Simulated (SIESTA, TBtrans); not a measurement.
# two Ta(100) faces with their outer planes 2.6 Å apart: electron transport, first of a series, part 2 of 3

Aim: the trend of the conductance over a series that starts from two Ta(100) faces with their outer planes 2.6 Å apart. The current runs along the third cell vector; the first and last atoms are layers of the leads.

SIESTA 5.4.2 and TBtrans 5.4.2; PBE, numerical atomic orbitals (DZP), PseudoDojo norm-conserving files converted to PSML; Green functions with half-infinite leads (the session's first sound run).

So far. Step 2 (One principal layer of the lead): SIESTA lists orbital radii in bohr. The longest on the lead's atoms, 6.78 bohr, is 3.59 Å, so two such orbitals overlap up to 7.17 Å; the nearest atoms of layers two apart are 8.63 Å apart. The projectors of the pseudopotentials let the Hamiltonian reach a little farther than the overlap. Step 3 (Self-consistent junction, 0 V, case gap 2.6 Å): This run is periodic; the leads' self-energies come in only at the next step.

### 4. T(E) at 0 V, case gap 2.6 Å

This step: PBE, numerical atomic orbitals (DZP), PseudoDojo norm-conserving files converted to PSML; Hamiltonian of the periodic cell between leads' self-energies (TBtrans 5.4.2).

With the Hamiltonian fixed, the transmission follows on an energy grid along the real axis; no further self-consistency is needed.

TBT.fdf reads:

```
TS.Voltage 0 eV
TBT.HS DEV.TSHS
%block TBT.k
  16 0 0 0.0
  0 16 0 0.0
  0 0 1 0.0
%endblock TBT.k
%block TBT.Contour.line
  from -1.02 eV to 1.02 eV
  delta 0.04 eV
  method mid-rule
%endblock TBT.Contour.line
TBT.T.Bulk true
TBT.DOS.Gf true
TBT.T.Eig 0
TBT.Elecs.Eta 0.0001 eV
%include DEV.fdf
```

Run with:

```console
$ OMP_NUM_THREADS=1 mpirun -n 4 tbtrans TBT.fdf > s0.tbt0.out
```

The log of the run:

```text
[set-up: chosen lines alone; mixer, timer, moment and ruler lines and repeats of a warning are left out throughout]
                           *  WELCOME TO TBtrans  *
reinit: Reading from file TBT.fdf
reinit: System Label: DEV
tbt: Number of transport k-points = 130
tbt: Electronic temperature (reference)             =  300.0000 K
tbt: No applied bias
tbt:           >> Electrodes <<
tbt: >> Left
tbt:   Chemical shift                               =    0.000000 eV
tbt:   Electronic temperature                       =  300.000000 K
tbt:   Electrode self-energy imaginary Eta          =  0.1000E-03 eV
tbt: >> Right
tbt:   Chemical shift                               =    0.000000 eV
tbt:   Electronic temperature                       =  300.000000 K
tbt:   Electrode self-energy imaginary Eta          =  0.1000E-03 eV
ts:              >> TBtrans contour <<
 Left principal cell is perfect!
 Right principal cell is perfect!
Region (4): [A]-device
  [ 5 -- 8 ]
  [ 1 -- 4 ]
  [ 5 -- 8 ]
  [ 9 -- 12 ]
  [ 5 -- 8 ]
Region (2): [TRI] device region
tbt: [memory] sum of electrode and sparse: 8.788 MB
tbt: Estimated file size of DEV.TBT.nc: 5.850 MB
[...]
Currents (ensure entire Fermi function window):
Left -> Right, V [V] / I [A]:  0.00000     V /  0.00000     A
Left -> Right, V [V] / P [W]:  0.00000     V /  0.00000     W
```

It took 82 s on 4 MPI ranks of Arm Neoverse V2, shared host; peak memory 0.2 GiB.

This step gave:

| Property | Result |
| --- | --- |
| transmission at the Fermi level | 0.9913 |
| open channels of the lead | 2.557 |
| conductance | 1.007 G₀ |
| conductance per area | 7.08e14 S/m² |

One spin. Table of transmission by energy, zero at the Fermi level:

```tsv
energy (eV)	transmission
-1.000	0.623
-0.920	0.656
-0.800	0.682
-0.720	0.729
-0.600	0.805
-0.520	0.868
-0.440	1.01
-0.320	1.16
-0.240	1.14
-0.160	1.12
-0.040	1.05
0.000	0.991
0.040	1.00
0.160	0.847
0.240	0.825
0.320	0.822
0.440	0.738
0.520	0.658
0.600	0.628
0.720	0.525
0.800	0.377
0.920	0.350
1.000	0.348
```

At the mean Fermi level; k in fractions of b1, b2. Transmission by k, the first 40 of 130 rows:

```tsv
k1	k2	weight	t
-0.4375	0	0.007812	1.94
-0.375	0	0.007812	1.47
-0.3125	0	0.007812	1.552
-0.25	0	0.007812	0.7524
-0.1875	0	0.007812	0.4976
-0.125	0	0.007812	0.4116
-0.0625	0	0.007812	0.1733
0	0	0.003906	0.2054
0.5	0	0.003906	1.972
-0.4375	0.0625	0.007812	2.019
-0.375	0.0625	0.007812	1.769
-0.3125	0.0625	0.007812	1.454
-0.25	0.0625	0.007812	0.7814
-0.1875	0.0625	0.007812	1.008
-0.125	0.0625	0.007812	0.156
-0.0625	0.0625	0.007812	0.1469
0	0.0625	0.007812	0.1733
0.0625	0.0625	0.007812	0.1469
0.125	0.0625	0.007812	0.156
0.1875	0.0625	0.007812	1.008
0.25	0.0625	0.007812	0.7814
0.3125	0.0625	0.007812	1.454
0.375	0.0625	0.007812	1.769
0.4375	0.0625	0.007812	2.019
0.5	0.0625	0.007812	2.054
-0.4375	0.125	0.007812	2
-0.375	0.125	0.007812	1.896
-0.3125	0.125	0.007812	0.5453
-0.25	0.125	0.007812	0.955
-0.1875	0.125	0.007812	1.119
-0.125	0.125	0.007812	1.542
-0.0625	0.125	0.007812	0.156
0	0.125	0.007812	0.4116
0.0625	0.125	0.007812	0.156
0.125	0.125	0.007812	1.542
0.1875	0.125	0.007812	1.119
0.25	0.125	0.007812	0.955
0.3125	0.125	0.007812	0.5453
0.375	0.125	0.007812	1.896
0.4375	0.125	0.007812	2
```

Mulliken DOS an atom, one spin over height of the atomic layer and energy from the Fermi level.

Ten even steps from '_' (0.2 states/eV) to '@' (4.8 states/eV), each cell a mean:
```
________
________
__....__
________
________
__....__
::----::
%%@@@@%%
__....__
__....__
__....__
__....__
__....__
__....__
........
__....__
__....__
........
__....__
........
__....__
________
```
Columns: height of the atomic layer (Å) from 7.47 to 13.4 (not evenly spaced); rows upwards: energy from the Fermi level (eV) from -1 to 1.

One spin. The open channels of the lead by energy, zero at the Fermi level:

```tsv
energy (eV)	open channels of the lead
-1.000	2.18
-0.920	2.12
-0.880	2.10
-0.800	2.18
-0.720	2.21
-0.640	2.24
-0.600	2.28
-0.520	2.38
-0.440	2.63
-0.360	2.85
-0.320	3.10
-0.240	3.01
-0.160	2.81
-0.120	2.78
-0.040	2.57
0.000	2.56
0.040	2.56
0.120	2.26
0.160	2.10
0.240	2.00
0.320	1.95
0.360	1.95
0.440	1.78
0.520	1.62
0.600	1.42
0.640	1.31
0.720	1.04
0.800	0.961
0.880	0.992
0.920	0.992
1.000	0.898
```

One spin; device region. Density of states, device against energy, zero at the Fermi level; read off at these points:

```tsv
energy (eV)	density of states, device (states/eV)
-1.000	2.34
-0.960	2.28
-0.880	2.71
-0.840	2.45
-0.800	3.46
-0.720	2.36
-0.680	2.92
-0.640	2.17
-0.560	4.67
-0.520	2.28
-0.440	2.84
-0.400	2.84
-0.360	3.06
-0.280	3.02
-0.240	2.84
-0.200	2.82
-0.120	2.72
-0.080	2.87
-0.040	2.91
0.000	3.34
0.040	2.75
0.080	2.99
0.120	2.34
0.200	2.18
0.240	2.08
0.280	2.10
0.360	48.9
0.400	2.11
0.440	1.94
0.520	1.68
0.560	1.65
0.640	1.52
0.680	1.43
0.720	2.05
0.800	3.00
0.840	1.02
0.880	0.938
0.960	0.947
1.000	0.884
```

The conductance is 1.01 G0. By hand: With G0 = 2e²/h = 77.48 µS, G = 1.01 × 77.48 µS = 78.1 µS, a resistance of 12.8 kΩ a cell. Per area that is a resistance of 0.00141 Ω µm², or 0.856 fΩ m² once the contact resistance of the lead's 2.557 channels (thermal mean) is taken off.

### 5. The junction at zero bias, case gap 3.1 Å

This step: PBE, numerical atomic orbitals (DZP), PseudoDojo norm-conserving files converted to PSML; periodic run of the junction (SIESTA 5.4.2).

Changed here: gap 3.1 Å.

DEV.fdf reads:

```
SystemLabel DEV
NumberOfAtoms 12
NumberOfSpecies 1
%block ChemicalSpeciesLabel
  1 73 Ta
%endblock ChemicalSpeciesLabel
LatticeConstant 1.0 Ang
%block LatticeVectors
  3.320000 0.000000 0.000000
  0.000000 3.320000 0.000000
  0.000000 0.000000 21.360000
%endblock LatticeVectors
AtomicCoordinatesFormat Ang
%block AtomicCoordinatesAndAtomicSpecies
  0.000000 0.000000 0.830000 1
  1.660000 1.660000 2.490000 1
  0.000000 0.000000 4.150000 1
  1.660000 1.660000 5.810000 1
  0.000000 0.000000 7.470000 1
  1.660000 1.660000 9.130000 1
  0.000000 0.000000 12.230000 1
  1.660000 1.660000 13.890000 1
  0.000000 0.000000 15.550000 1
  1.660000 1.660000 17.210000 1
  0.000000 0.000000 18.870000 1
  1.660000 1.660000 20.530000 1
%endblock AtomicCoordinatesAndAtomicSpecies
XC.Functional GGA
XC.Authors PBE
PAO.BasisSize DZP
PAO.EnergyShift 0.01 Ry
PAO.SplitNorm 0.15
Mesh.Cutoff 300 Ry
ElectronicTemperature 300 K
Spin non-polarized
MaxSCFIterations 200
SCF.MustConverge true
SCF.DM.Tolerance 0.0001
SCF.H.Tolerance 0.001 eV
SCF.Mixer.Method Pulay
SCF.Mixer.Weight 0.05
SCF.Mixer.History 10
WriteMullikenPop 1
%block kgrid.MonkhorstPack
  8 0 0 0.0
  0 8 0 0.0
  0 0 3 0.0
%endblock kgrid.MonkhorstPack
%block TS.Elecs
  Left
  Right
%endblock TS.Elecs
%block TS.Elec.Left
  HS ELEC.TSHS
  DM-init bulk
  chemical-potential Left
  semi-inf-direction -A3
  electrode-position 1
  bulk true
  Eta 0.0001 eV
  Out-of-core true
  tbt.Out-of-core false
%endblock TS.Elec.Left
%block TS.Elec.Right
  HS ELEC.TSHS
  DM-init bulk
  chemical-potential Right
  semi-inf-direction +A3
  electrode-position end -1
  bulk true
  Eta 0.0001 eV
  Out-of-core true
  tbt.Out-of-core false
%endblock TS.Elec.Right
%block TS.ChemPots
  Left
  Right
%endblock TS.ChemPots
%block TS.ChemPot.Left
  mu V/2
  contour.eq
    begin
      C-Left
      T-Left
    end
%endblock TS.ChemPot.Left
%block TS.Contour.C-Left
  part circle
  from -90.0 eV + V/2 to -10 kT + V/2
  points 40
  method g-legendre
%endblock TS.Contour.C-Left
%block TS.Contour.T-Left
  part tail
  from prev to inf
  points 10
  method g-fermi
%endblock TS.Contour.T-Left
%block TS.ChemPot.Right
  mu -V/2
  contour.eq
    begin
      C-Right
      T-Right
    end
%endblock TS.ChemPot.Right
%block TS.Contour.C-Right
  part circle
  from -90.0 eV - V/2 to -10 kT - V/2
  points 40
  method g-legendre
%endblock TS.Contour.C-Right
%block TS.Contour.T-Right
  part tail
  from prev to inf
  points 10
  method g-fermi
%endblock TS.Contour.T-Right
TS.Elecs.Neglect.Principal true
TS.Contours.Eq.Pole 2.5 eV
%block TS.Contours.nEq
  neq
%endblock TS.Contours.nEq
%block TS.Contour.nEq.neq
  part line
  from -|V|/2 - 5 kT to |V|/2 + 5 kT
  delta 0.02 eV
  method mid-rule
%endblock TS.Contour.nEq.neq
Diag.ParallelOverK true
SaveElectrostaticPotential true
DM.UseSaveDM true
SolutionMethod diagon
TS.HS.Save true
```

Run with:

```console
$ OMP_NUM_THREADS=1 mpirun -n 4 siesta DEV.fdf > s1.scf0.out
```

The log of the run:

```text
[...]
initatomlists: Number of atoms, orbitals, and projectors:     12   228   384
siesta: k-grid: Number of k-points = 110
Attempting to read DM from file... Failed...
InitMesh: MESH = 36 x 36 x 240 = 311040
[...]
iscf     Eharris(eV)        E_KS(eV)     FreeEng(eV)     dDmax    Ef(eV) dHmax(eV)
[...]
scf:   24   -21246.850937   -21246.851017   -21246.890258  0.000265 -3.397231  0.025413
   scf:   25   -21246.851044   -21246.851045   -21246.890276  0.000105 -3.397341  0.006606
   scf:   26   -21246.851045   -21246.851046   -21246.890278  0.000030 -3.397400  0.001612
   scf:   27   -21246.851048   -21246.851047   -21246.890278  0.000012 -3.397431  0.000497
[...]
SCF Convergence by DM+H criterion
max |DM_out - DM_in|         :     0.0000124164
max |H_out - H_in|      (eV) :     0.0004972679
SCF cycle converged after 27 iterations
siesta:         Total =  -21246.851047
siesta:         Fermi =      -3.397431
Job completed
```

Elapsed: 66 s, on 4 MPI ranks; peak memory 0.95 GiB.

Counted from each run's Fermi level, the end layer's on-site energies lie 0.0043 eV from those of the bulk electrode, a small step on average.

### 6. Transmission at zero bias, case gap 3.1 Å

This step: PBE, numerical atomic orbitals (DZP), PseudoDojo norm-conserving files converted to PSML; Hamiltonian of the periodic cell between leads' self-energies (TBtrans 5.4.2).

TBT.fdf is that of step 4.

Run with:

```console
$ OMP_NUM_THREADS=1 mpirun -n 4 tbtrans TBT.fdf > s1.tbt0.out
```

The log of the run:

```text
[set-up: chosen lines alone; mixer, timer, moment and ruler lines and repeats of a warning are left out throughout]
                           *  WELCOME TO TBtrans  *
reinit: Reading from file TBT.fdf
reinit: System Label: DEV
tbt: Number of transport k-points = 130
tbt: Electronic temperature (reference)             =  300.0000 K
tbt: No applied bias
tbt:           >> Electrodes <<
tbt: >> Left
tbt:   Chemical shift                               =    0.000000 eV
tbt:   Electronic temperature                       =  300.000000 K
[...]
tbt:   Chemical shift                               =    0.000000 eV
tbt:   Electronic temperature                       =  300.000000 K
tbt:   Electrode self-energy imaginary Eta          =  0.1000E-03 eV
ts:              >> TBtrans contour <<
 Left principal cell is perfect!
 Right principal cell is perfect!
Region (4): [A]-device
  [ 5 -- 8 ]
  [ 1 -- 4 ]
  [ 5 -- 8 ]
  [ 9 -- 12 ]
  [ 5 -- 8 ]
Region (2): [TRI] device region
tbt: [memory] sum of electrode and sparse: 8.687 MB
tbt: Estimated file size of DEV.TBT.nc: 5.850 MB
[...]
Currents (ensure entire Fermi function window):
Left -> Right, V [V] / I [A]:  0.00000     V /  0.00000     A
Left -> Right, V [V] / P [W]:  0.00000     V /  0.00000     W
```

Elapsed: 82 s, on 4 MPI ranks; peak memory 0.2 GiB.

One spin. Transmission against energy, zero at the Fermi level:

energy (eV), transmission and a bar from the least value:
```
   -1.000      0.573 #####################
   -0.920      0.557 ####################
   -0.880      0.559 ####################
   -0.800      0.528 ##################
   -0.720      0.540 ###################
   -0.640      0.547 ###################
   -0.600      0.549 ###################
   -0.520      0.570 #####################
   -0.440      0.629 #######################
   -0.360      0.684 ##########################
   -0.320      0.738 #############################
   -0.240      0.735 #############################
   -0.160      0.741 #############################
   -0.120      0.748 #############################
   -0.080      0.763 ##############################
   -0.040      0.737 #############################
    0.000      0.734 #############################
    0.040      0.722 ############################
    0.120      0.725 ############################
    0.160      0.718 ############################
    0.240      0.664 #########################
    0.320      0.653 #########################
    0.360      0.639 ########################
    0.440      0.542 ###################
    0.520      0.388 ############
    0.600      0.302 #######
    0.640      0.266 ######
    0.720      0.177 #
    0.800      0.164 #
    0.880      0.153 
    0.920      0.152 
    1.000      0.175 #
```

The conductance is 0.733 G0, 27 % under that of the case gap 2.6 Å. Per area that is a resistance of 0.00194 Ω µm², or 1.38 fΩ m² once the contact resistance of the lead's 2.557 channels (thermal mean) is taken off.

### 7. The junction at zero bias, case gap 3.6 Å

This step: PBE, numerical atomic orbitals (DZP), PseudoDojo norm-conserving files converted to PSML; periodic run of the junction (SIESTA 5.4.2).

Changed here: gap 3.6 Å.

DEV.fdf: that of step 5 with these lines changed.

```diff
@@ -10,3 +10,3 @@
   0.000000 3.320000 0.000000
-  0.000000 0.000000 21.360000
+  0.000000 0.000000 21.860000
 %endblock LatticeVectors
@@ -20,8 +20,8 @@
   1.660000 1.660000 9.130000 1
-  0.000000 0.000000 12.230000 1
-  1.660000 1.660000 13.890000 1
-  0.000000 0.000000 15.550000 1
-  1.660000 1.660000 17.210000 1
-  0.000000 0.000000 18.870000 1
-  1.660000 1.660000 20.530000 1
+  0.000000 0.000000 12.730000 1
+  1.660000 1.660000 14.390000 1
+  0.000000 0.000000 16.050000 1
+  1.660000 1.660000 17.710000 1
+  0.000000 0.000000 19.370000 1
+  1.660000 1.660000 21.030000 1
 %endblock AtomicCoordinatesAndAtomicSpecies
```

Run with:

```console
$ OMP_NUM_THREADS=1 mpirun -n 4 siesta DEV.fdf > s2.scf0.out
```

The log of the run:

```text
[...]
initatomlists: Number of atoms, orbitals, and projectors:     12   228   384
siesta: k-grid: Number of k-points = 110
Attempting to read DM from file... Failed...
InitMesh: MESH = 36 x 36 x 240 = 311040
[...]
iscf     Eharris(eV)        E_KS(eV)     FreeEng(eV)     dDmax    Ef(eV) dHmax(eV)
[...]
scf:   23   -21246.266207   -21246.266209   -21246.302885  0.000045 -3.353887  0.010526
   scf:   24   -21246.266199   -21246.266206   -21246.302889  0.000089 -3.354027  0.001496
   scf:   25   -21246.266204   -21246.266205   -21246.302889  0.000020 -3.354071  0.001094
   scf:   26   -21246.266205   -21246.266205   -21246.302889  0.000048 -3.354153  0.000613
[...]
SCF Convergence by DM+H criterion
max |DM_out - DM_in|         :     0.0000484443
max |H_out - H_in|      (eV) :     0.0006127384
SCF cycle converged after 26 iterations
siesta:         Total =  -21246.266205
siesta:         Fermi =      -3.354153
Job completed
```

Wall time 63 s (4 MPI ranks); peak memory 0.94 GiB.

Counted from each run's Fermi level, the end layer's on-site energies lie 0.0069 eV from those of the bulk electrode, a small step on average.

### 8. Transmission at zero bias, case gap 3.6 Å

This step: PBE, numerical atomic orbitals (DZP), PseudoDojo norm-conserving files converted to PSML; Hamiltonian of the periodic cell between leads' self-energies (TBtrans 5.4.2).

TBT.fdf is that of step 6.

Run with:

```console
$ OMP_NUM_THREADS=1 mpirun -n 4 tbtrans TBT.fdf > s2.tbt0.out
```

The log of the run:

```text
[set-up: chosen lines alone; mixer, timer, moment and ruler lines and repeats of a warning are left out throughout]
                           *  WELCOME TO TBtrans  *
reinit: Reading from file TBT.fdf
reinit: System Label: DEV
tbt: Number of transport k-points = 130
tbt: Electronic temperature (reference)             =  300.0000 K
tbt: No applied bias
tbt:           >> Electrodes <<
tbt: >> Left
tbt:   Chemical shift                               =    0.000000 eV
tbt:   Electronic temperature                       =  300.000000 K
[...]
tbt:   Chemical shift                               =    0.000000 eV
tbt:   Electronic temperature                       =  300.000000 K
tbt:   Electrode self-energy imaginary Eta          =  0.1000E-03 eV
ts:              >> TBtrans contour <<
 Left principal cell is perfect!
 Right principal cell is perfect!
Region (4): [A]-device
  [ 5 -- 8 ]
  [ 1 -- 4 ]
  [ 5 -- 7 ]
  [ 9 -- 12 ]
  [ 6 -- 8 ]
Region (3): [TRI] device region
tbt: [memory] sum of electrode and sparse: 8.611 MB
tbt: Estimated file size of DEV.TBT.nc: 5.850 MB
[...]
Currents (ensure entire Fermi function window):
Left -> Right, V [V] / I [A]:  0.00000     V /  0.00000     A
Left -> Right, V [V] / P [W]:  0.00000     V /  0.00000     W
```

The job ended after 81 s (4 MPI ranks; peak memory 0.2 GiB).

One spin. Table of transmission by energy, zero at the Fermi level:

```tsv
energy (eV)	transmission
-1.000	0.415
-0.960	0.432
-0.920	0.422
-0.880	0.391
-0.800	0.379
-0.720	0.354
-0.640	0.329
-0.600	0.345
-0.520	0.343
-0.440	0.373
-0.360	0.435
-0.320	0.467
-0.240	0.510
-0.160	0.516
-0.120	0.512
-0.040	0.512
0.000	0.504
0.040	0.502
0.120	0.537
0.160	0.548
0.240	0.639
0.320	0.523
0.360	0.506
0.440	0.372
0.520	0.250
0.600	0.145
0.640	0.114
0.720	0.151
0.800	0.162
0.880	0.171
0.920	0.200
1.000	0.217
```

The conductance is 0.507 G0, 0.50 times that of the case gap 2.6 Å. Per area that is a resistance of 0.00280 Ω µm², or 2.25 fΩ m² once the contact resistance of the lead's 2.557 channels (thermal mean) is taken off.

### 9. Self-consistent junction, 0 V, case gap 4.1 Å

This step: PBE, numerical atomic orbitals (DZP), PseudoDojo norm-conserving files converted to PSML; periodic run of the junction (SIESTA 5.4.2).

Changed here: gap 4.1 Å.

DEV.fdf: that of step 7 with these lines changed.

```diff
@@ -10,3 +10,3 @@
   0.000000 3.320000 0.000000
-  0.000000 0.000000 21.860000
+  0.000000 0.000000 22.360000
 %endblock LatticeVectors
@@ -20,8 +20,8 @@
   1.660000 1.660000 9.130000 1
-  0.000000 0.000000 12.730000 1
-  1.660000 1.660000 14.390000 1
-  0.000000 0.000000 16.050000 1
-  1.660000 1.660000 17.710000 1
-  0.000000 0.000000 19.370000 1
-  1.660000 1.660000 21.030000 1
+  0.000000 0.000000 13.230000 1
+  1.660000 1.660000 14.890000 1
+  0.000000 0.000000 16.550000 1
+  1.660000 1.660000 18.210000 1
+  0.000000 0.000000 19.870000 1
+  1.660000 1.660000 21.530000 1
 %endblock AtomicCoordinatesAndAtomicSpecies
```

Run with:

```console
$ OMP_NUM_THREADS=1 mpirun -n 4 siesta DEV.fdf > s3.scf0.out
```

The log of the run:

```text
[...]
initatomlists: Number of atoms, orbitals, and projectors:     12   228   384
siesta: k-grid: Number of k-points = 110
Attempting to read DM from file... Failed...
InitMesh: MESH = 36 x 36 x 240 = 311040
[...]
iscf     Eharris(eV)        E_KS(eV)     FreeEng(eV)     dDmax    Ef(eV) dHmax(eV)
[...]
scf:   24   -21245.853495   -21245.853499   -21245.887201  0.000114 -3.329637  0.004284
   scf:   25   -21245.853481   -21245.853490   -21245.887202  0.000127 -3.329838  0.001748
   scf:   26   -21245.853484   -21245.853487   -21245.887202  0.000053 -3.329940  0.001710
   scf:   27   -21245.853477   -21245.853482   -21245.887202  0.000081 -3.330085  0.000966
[...]
SCF Convergence by DM+H criterion
max |DM_out - DM_in|         :     0.0000813585
max |H_out - H_in|      (eV) :     0.0009657193
SCF cycle converged after 27 iterations
siesta:         Total =  -21245.853482
siesta:         Fermi =      -3.330085
Job completed
```

The job ended after 65 s (4 MPI ranks; peak memory 0.94 GiB).

Counted from each run's Fermi level, the end layer's on-site energies lie 0.0100 eV from those of the bulk electrode, a small step on average. The largest force on an atom between the electrode layers is 1.1 eV/Å, so this geometry lies well off its minimum at this level.

[end of part 2 of 3]

[Logs are printed without paths, hosts, clocks, repeated set-up lines and the standing remarks that a program may print on its own settings, such as how far it seeks lower states.]

[Hosts, paths, dates, database ids (printed as entryN), source tags and the programs' standing remarks are cut or masked in the printed files.]

[The hand estimate by Mott's formula is printed only where it lies within 25 % of the full integral.]
